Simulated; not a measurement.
# CN on Hf(0001): change of the work function

Aim: the work function of Hf(0001) at several coverages of CN (fcc site), and the dipole that each adsorbate carries.

Program: an electronic-structure code. Level of theory: plane-wave DFT, PBE, built-in PAW, in the first sound run; inputs show where later runs differ. Results are calculated unless marked as measured.

This is a report of a sequence of runs, with most program output left out.

## 1. Set-up

The cell holds 4 atoms: 4 Hf. Its edges and angles: a = 3.200 Å, b = 3.200 Å, c = 25.594 Å, α = 90.0°, β = 90.0°, γ = 60.0°. Vacuum lies along c.

## 2. The clean slab

The bare slab comes first, as the zero from which every change is counted. The two lowest layers are held at bulk places and the upper ones relax. The dipole correction removes the false field that a one-sided slab makes across the periodic vacuum, so each face gets a flat vacuum level of its own.

input.yaml

```yaml
crystal:
  lattice:
    - [3.2, 0.0, 0.0]
    - [1.6, 2.7712812921, 0.0]
    - [0.0, 0.0, 25.5936]
  atoms:
    - { symbol: Hf, position: [0.6666666667, 0.6666666667, 0.3516504126] }
    - { symbol: Hf, position: [0.0, 0.0, 0.4505501375] }
    - { symbol: Hf, position: [0.6666666667, 0.6666666667, 0.5494498625] }
    - { symbol: Hf, position: [0.0, 0.0, 0.6483495874] }
kpoints:
  mp_grid: { grid: [11, 11, 1] }
hamiltonian:
  xc: pbe
scf:
  occupations: { method: fermi_dirac, width: 0.1 }
  convergence: { dr2_threshold: 1.0e-08 }
efield:
  axis: 3
  dipole_correction: true
  ramp_position: 0.97
  ramp_width: 0.06
relax:
  f_tol: 0.02
  max_steps: 60
  constraints: [{ sites: [0, 1] }]
output:
  write_potential: true
  write_density: true
  volumetric_format: npy
```

On the command line:

```
$ dft run input.yaml --threads 4 --pin off --max-ram 12288MiB --backend cpu --events-out ev --progress --plain --runs-dir out
```

Wall time 27 s (4 threads of Arm Neoverse V2, shared host); peak memory 0.68 GiB.

Step by step:

```
step  energy less that of the first step (eV)  largest force component (eV/Å)
   1                                   0.0000                          0.8358
   2                                   0.0080                          1.1587
   3                                  -0.0616                          0.1698
   4                                  -0.0635                          0.0502
   5                                  -0.0637                          0.0014
```

Relaxation step 2 was tried and not accepted.

Forces are held to the 6 operations that the run works with; a distortion that breaks them can't arise in this run.

The atoms that moved most (Å):

```
atom     dx     dy      dz  length
 Hf3  0.000  0.000   0.112   0.112
 Hf4  0.000  0.000  -0.042   0.042
```

The relaxed structure:

```cif
data_structure
_symmetry_space_group_name_H-M 'P 1'
_symmetry_Int_Tables_number 1
_cell_length_a 3.2000
_cell_length_b 3.2000
_cell_length_c 25.5936
_cell_angle_alpha 90.000
_cell_angle_beta 90.000
_cell_angle_gamma 60.000
_cell_volume 226.97
loop_
_atom_site_label
_atom_site_type_symbol
_atom_site_fract_x
_atom_site_fract_y
_atom_site_fract_z
_atom_site_occupancy
Hf1 Hf 0.66667 0.66667 0.35165 1
Hf2 Hf 0.00000 0.00000 0.45055 1
Hf3 Hf 0.66667 0.66667 0.55382 1
Hf4 Hf 0.00000 0.00000 0.64672 1
```

Numbers from this step:

```yaml
energy_at_zero_smearing: -62883.4811 eV
work_function_upper_face: 4.326 eV
work_function_lower_face: 4.379 eV
dipole_along_the_normal: 0.002619 e·Å
step_between_the_vacuum_levels: -0.05344 eV
```

Running mean over 2.5312 Å of the planar mean; the ramp of the sawtooth is left out. Table of electron's electrostatic potential energy less the Fermi level by z:

```
z (Å)  electron's electrostatic potential energy less the Fermi level (eV)
  3.0                                                                 4.38
  3.5                                                                 4.38
  4.0                                                                 4.38
  4.5                                                                 4.37
  5.0                                                                 4.35
  5.5                                                                 4.29
  6.0                                                                 4.13
  6.5                                                                 3.64
  7.0                                                                 2.31
  7.5                                                               -0.565
  8.0                                                                -4.04
  8.5                                                                -6.60
  9.0                                                                -7.40
  9.5                                                                -7.41
 10.0                                                                -7.30
 10.5                                                                -7.25
 11.0                                                                -7.26
 11.5                                                                -7.25
 12.0                                                                -7.07
 12.5                                                                -6.73
 13.0                                                                -6.67
 13.5                                                                -6.89
 14.0                                                                -7.23
 14.5                                                                -7.58
 15.0                                                                -8.07
 15.5                                                                -8.21
 16.0                                                                -7.96
 16.5                                                                -7.55
 17.0                                                                -6.75
 17.5                                                                -4.39
 18.0                                                               -0.953
 18.5                                                                 2.05
 19.0                                                                 3.51
 19.5                                                                 4.05
 20.0                                                                 4.23
 20.5                                                                 4.30
 21.0                                                                 4.32
 21.5                                                                 4.32
 22.0                                                                 4.33
 22.5                                                                 4.33
```

The relaxation took 5 steps and lowered the energy by 0.064 eV; the largest force on the free atoms ends at 0.0014 eV/Å.

The work function of the upper face is 4.33 eV.

## 3. Adsorbate added, k-mesh 4×4×1, coverage 0.111 ML

System of this step: CN/Hf(0001). The cell holds 38 atoms: 36 Hf, 1 C and 1 N. Its edges and angles: a = 9.600 Å, b = 9.600 Å, c = 28.431 Å, α = 90.0°, β = 90.0°, γ = 60.0°. Vacuum lies along c.

The clean slab as it ended is repeated in the plane and the adsorbate is set on one face; the cell's size fixes the coverage, and the k-mesh shrinks with it to keep the sampling density about even. Adsorbate and upper layers relax, since the dipole depends on the height.

input.yaml

```yaml
crystal:
  lattice:
    - [9.6, 0.0, 0.0]
    - [4.8, 8.3138438763, 0.0]
    - [0.0, 0.0, 28.4310125736]
  atoms:
    - { symbol: Hf, position: [0.2222222222, 0.2222222222, 0.3165557321] }
    - { symbol: Hf, position: [0.0, 0.0, 0.4055852731] }
    - { symbol: Hf, position: [0.2222222222, 0.2222222222, 0.4985456489] }
    - { symbol: Hf, position: [0.0, 0.0, 0.5821798917] }
    - { symbol: Hf, position: [0.2222222222, 0.5555555556, 0.3165557321] }
    - { symbol: Hf, position: [0.0, 0.3333333333, 0.4055852731] }
    - { symbol: Hf, position: [0.2222222222, 0.5555555556, 0.4985456489] }
    - { symbol: Hf, position: [0.0, 0.3333333333, 0.5821798917] }
[... 25 atom lines left out ...]
    - { symbol: Hf, position: [0.6666666667, 0.6666666667, 0.4055852731] }
    - { symbol: Hf, position: [0.8888888889, 0.8888888889, 0.4985456489] }
    - { symbol: Hf, position: [0.6666666667, 0.6666666667, 0.5821798917] }
    - { symbol: C, position: [0.1111111111, 0.1111111111, 0.6419402941] }
    - { symbol: "N", position: [0.1111111111, 0.1111111111, 0.6834442679] }
kpoints:
  mp_grid: { grid: [4, 4, 1] }
hamiltonian:
  xc: pbe
scf:
  occupations: { method: fermi_dirac, width: 0.1 }
  convergence: { dr2_threshold: 1.0e-08 }
efield:
  axis: 3
  dipole_correction: true
  ramp_position: 0.97
  ramp_width: 0.06
relax:
  f_tol: 0.02
  max_steps: 60
  constraints:
    - { sites: [0, 1, 4, 5, 8, 9, 12, 13, 16, 17, 20, 21, 24, 25, 28, 29, 32, 33] }
output:
  bader: true
  write_potential: true
  write_density: true
  volumetric_format: npy
```

Run time: 27 min. Hardware: 4 threads; peak memory 7.6 GiB.

This run has no spin polarisation although its electron count is odd.

Step by step:

```
step  energy less that of the first step (eV)  largest force component (eV/Å)
   1                                   0.0000                          0.8313
   2                                   0.0109                          0.5802
   3                                  -0.0687                          0.1961
   4                                  -0.0765                          0.0357
   5                                  -0.0769                          0.0161
```

Relaxation step 2 was tried and not accepted.

Forces are held to the 6 operations that the run works with; a distortion that breaks them can't arise in this run.

The atoms that moved most (Å):

```
atom      dx      dy      dz  length
 C37   0.000   0.000  -0.133   0.133
 N38   0.000   0.000  -0.124   0.124
 Hf4  -0.054  -0.031   0.028   0.068
 Hf8   0.000   0.062   0.028   0.068
Hf16   0.054  -0.031   0.028   0.068
Hf27   0.007  -0.004   0.034   0.035
 Hf3  -0.007  -0.004   0.034   0.035
Hf11   0.000   0.008   0.034   0.035
```

Final coordinates:

```
Hf C N
1.0
     9.60000    0.00000    0.00000
     4.80000    8.31384    0.00000
     0.00000    0.00000   28.43101
Hf C N
36 1 1
Direct
  0.22222 0.22222 0.31656
  0.00000 0.00000 0.40559
  0.22177 0.22177 0.49975
  0.99626 0.99626 0.58316
  0.22222 0.55556 0.31656
  0.00000 0.33333 0.40559
  0.22216 0.55559 0.49810
  0.99626 0.34082 0.58316
  0.22222 0.88889 0.31656
  0.00000 0.66667 0.40559
  0.22177 0.88980 0.49975
  0.99877 0.66728 0.58141
  0.55556 0.22222 0.31656
  0.33333 0.00000 0.40559
  0.55559 0.22216 0.49810
  0.34082 0.99626 0.58316
  0.55556 0.55556 0.31656
  0.33333 0.33333 0.40559
  0.55559 0.55559 0.49810
  0.33519 0.33519 0.58234
  0.55556 0.88889 0.31656
  0.33333 0.66667 0.40559
  0.55555 0.88889 0.49741
  0.33519 0.66295 0.58234
  0.88889 0.22222 0.31656
  0.66667 0.00000 0.40559
  0.88980 0.22177 0.49975
  0.66728 0.99877 0.58141
  0.88889 0.55556 0.31656
  0.66667 0.33333 0.40559
  0.88889 0.55555 0.49741
  0.66295 0.33519 0.58234
  0.88889 0.88889 0.31656
  0.66667 0.66667 0.40559
  0.88889 0.88889 0.49741
  0.66728 0.66728 0.58141
  0.11111 0.11111 0.63727
  0.11111 0.11111 0.67909
```

This step gave:

```yaml
energy_at_zero_smearing: -566586.3441 eV
work_function_upper_face: 4.822 eV
work_function_lower_face: 4.378 eV
dipole_along_the_normal: -0.1957 e·Å
step_between_the_vacuum_levels: 0.4437 eV
```

Running mean over 2.5312 Å of the planar mean; the ramp of the sawtooth is left out. Electron's electrostatic potential energy less the Fermi level against z:

z (Å), electron's electrostatic potential energy less the Fermi level (eV) and a bar from the least value:
```
        4       4.38 #############################
        5       4.35 #############################
        6       4.12 ############################
        7       2.30 ########################
        8      -4.05 #########
        9      -7.41 #
       10      -7.30 ##
       11      -7.26 ##
       12      -7.08 ##
       13      -6.69 ###
       14      -7.22 ##
       15      -8.03 
       16      -7.93 
       17      -7.02 ##
       18      -1.51 ###############
       19       2.94 ##########################
       20       4.20 #############################
       21       4.73 ##############################
       22       4.82 ##############################
       23       4.82 ##############################
       24       4.82 ##############################
       25       4.82 ##############################
```

The relaxation took 5 steps and lowered the energy by 0.077 eV; the largest force on the free atoms ends at 0.016 eV/Å.

The covered face has 4.82 eV, +0.50 eV against the clean one; the bare back face has moved by -0.00 eV, a measure of how thin the slab is.

(Continued in part 2 of 3.)

[Logs are printed without paths, hosts, clocks, repeated set-up lines and the standing remarks that a program may print on its own settings, such as how far it seeks lower states.]

[Hosts, paths, dates, database ids (printed as entryN), source tags and the programs' standing remarks are cut or masked in the printed files.]

[Maps of the electrostatic potential energy from the program leave out the sawtooth potential of an applied field or a dipole correction, so their vacuum need not be flat; planar profiles and work functions include it.]
